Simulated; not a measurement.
## ZrSeS (1T monolayer (Janus)): the G0W0 gap against the k mesh

How dense a mesh does GW need for ZrSeS (1T monolayer (Janus)), and how does the time grow?

Main program and level: unnamed code; G0W0 on PBE, plane waves, PAW; PAW set soft_1.

Most raw output is cut from this account.

**1. The starting structure**

The cell holds 3 atoms: 1 Zr, 1 S and 1 Se. Cell: a = 3.748 Å, b = 3.748 Å, c = 29.200 Å, α = 90.0°, β = 90.0°, γ = 120.0°. Vacuum lies along c.

The structure was relaxed with PBE. The runs that relaxed it are not among those shown. The Coulomb interaction is cut off across the vacuum.

**2. The 3×3×1 mesh**

Now the one-shot GW correction: screening in the RPA, then the self-energy of the levels asked for. This step takes PAW set soft_1 files.

input.yaml

```yaml
crystal:
  lattice:
    - [3.7477856942, 0.0, 0.0]
    - [-1.8738928471, 3.2456776191, 0.0]
    - [0.0, 0.0, 29.2]
  atoms:
    - { symbol: Zr, position: [0.0, 0.0, 0.504270718] }
    - { symbol: S, position: [0.3333333333, 0.6666666667, 0.551681759] }
    - { symbol: Se, position: [0.6666666667, 0.3333333333, 0.448318241] }
  periodic: [true, true, false]
kpoints:
  mp_grid: { grid: [3, 3, 1] }
hamiltonian:
  xc: pbe
  pseudopotentials: { kind: paw, paw: { folder: soft_1 } }
scf:
  occupations: { method: fixed }
gw:
  n_empty_bands: 320
  ecut_chi: 54.0
  qp_bands: [v2, c2]
  qp_kpoints: band_edges
  screening: { model: contour_deformation }
```

The run is started by

```sh
$ dft run input.yaml --threads 4 --pin off --max-ram 17510MiB --backend cpu --events-out ev --progress --plain --runs-dir out
```

It took 36 s on 4 threads of Arm Neoverse V1, shared host; peak memory 2.2 GiB.

This step gave:

```
bands summed                                 : 337
plane waves in the screening matrix          : 311
q-points in the mesh                         : 9
G0W0 gap on the mesh                         : 1.367 eV
k of the valence top                         : 0, 0, 0
k of the conduction bottom                   : 0, 0.3333, 0
starting gap on the mesh                     : 0.8282 eV
Z at the valence top                         : 0.6726
Z at the conduction bottom                   : 0.6707
least direct G0W0 gap on the computed points : 1.847 eV
```

The gap on the mesh goes from 0.83 eV to 1.37 eV, a correction of +0.54 eV. Between the two edge states, bare exchange in place of the xc potential would open the gap by 7.28 eV, and correlation takes back 6.74 eV.

**3. The 6×6×1 mesh**

A second mesh at equal bands and cutoff isolates the sampling error.

Changes to input.yaml since step 2:

```diff
@@ -11,3 +11,3 @@
 kpoints:
-  mp_grid: { grid: [3, 3, 1] }
+  mp_grid: { grid: [6, 6, 1] }
 hamiltonian:
```

Wall time 2.3 min (4 threads); peak memory 3.1 GiB; 8.5 min of CPU time.

Numbers from this step:

| Property | Result |
| --- | --- |
| bands summed | 337 |
| plane waves in the screening matrix | 311 |
| q-points in the mesh | 36 |
| G0W0 gap on the mesh | 1.630 eV |
| k of the valence top | 0, 0, 0 |
| k of the conduction bottom | 0, -0.5, 0 |
| starting gap on the mesh | 0.7507 eV |
| Z at the valence top | 0.7012 |
| Z at the conduction bottom | 0.6975 |
| least direct G0W0 gap on the computed points | 2.255 eV |

Against the run with 3×3×1 mesh, 320 empty bands, screening to 54 eV, PAW set soft_1 files, the gap moves by +0.26 eV, while the start moved by −0.08 eV. A band edge is found at another k point on this mesh.

**4. The 9×9×1 mesh**

Changes to input.yaml since step 3:

```diff
@@ -11,3 +11,3 @@
 kpoints:
-  mp_grid: { grid: [6, 6, 1] }
+  mp_grid: { grid: [9, 9, 1] }
 hamiltonian:
```

Run time: 8.2 min. Hardware: 4 threads; peak memory 2.9 GiB.

This step gave:

```yaml
bands_summed: 337
plane_waves_in_the_screening_matrix: 311
g0w0_gap_on_the_mesh: 1.741 eV
k_of_the_valence_top: 0, 0, 0
k_of_the_conduction_bottom: 0, 0.4444, 0
starting_gap_on_the_mesh: 0.7803 eV
least_direct_g0w0_gap_on_the_computed_points: 2.341 eV
```

Against the run with 6×6×1 mesh, 320 empty bands, screening to 54 eV, PAW set soft_1 files, the gap moves by +0.11 eV, while the start moved by +0.03 eV. A band edge is found at another k point on this mesh.

**5. The meshes together**

Times are wall times on 4 threads of Arm Neoverse V1, shared host, good to a factor of about two.

| mesh | points | irreducible | start (eV) | G0W0 (eV) | shift (eV) | mean of 1 + 4πα/V (set by the cell height) | time |
| --- | --- | --- | --- | --- | --- | --- | --- |
| 3×3×1 | 9 | 3 | 0.828 | 1.367 | +0.539 | 5.72 | 36 s |
| 6×6×1 | 36 | 7 | 0.751 | 1.630 | +0.880 | 3.33 | 2.3 min |
| 9×9×1 | 81 | 12 | 0.780 | 1.741 | +0.961 | 2.89 | 8.2 min |

**6. Results**

```yaml
3x3x1: 1.367 eV (shift +0.539)
6x6x1: 1.630 eV (shift +0.880)
9x9x1: 1.741 eV (shift +0.961)
settings: PBE start, 320 empty bands, 54 eV
```

The shift is +0.54 eV on 3×3×1 and +0.96 eV on 9×9×1. On 9×9×1 the edges lie at Γ and (0.000, 0.444, 0.000), on 6×6×1 at Γ and (0.000, 0.500, 0.000), so these two shifts belong to different pairs of states. The mean of 1 + 4πα/V (set by the cell height) ranges from 2.89 to 5.72 and ends at 2.89; the coarsest mesh overstates it. The starting gap changes too, by 0.08 eV, since the meshes hold different points and converge the density differently. From 9 to 81 points the time grows 14-fold. Bands and cutoff are modest here, so the values stand off the basis limit. The mesh in the plane is coarse for a sheet; gap and any exciton binding can still move on denser ones. The many-body steps are scalar-relativistic: spin-orbit coupling is not in them.

[Paths, hosts, dates, memory and timing lines, banners, echoed tables and standing remarks are left out of the program output.]

[Logs are printed without paths, hosts, clocks, repeated set-up lines and the standing remarks that a program may print on its own settings, such as how far it seeks lower states.]

[Runs of the session that timed out or met a known fault of the program may be left out.]

[Cells called generated may have been cut or substituted from an entry of the Crystallography Open Database or the Materials Project.]

[Hosts, paths, dates, database ids (printed as entryN), source tags and the programs' standing remarks are cut or masked in the printed files.]
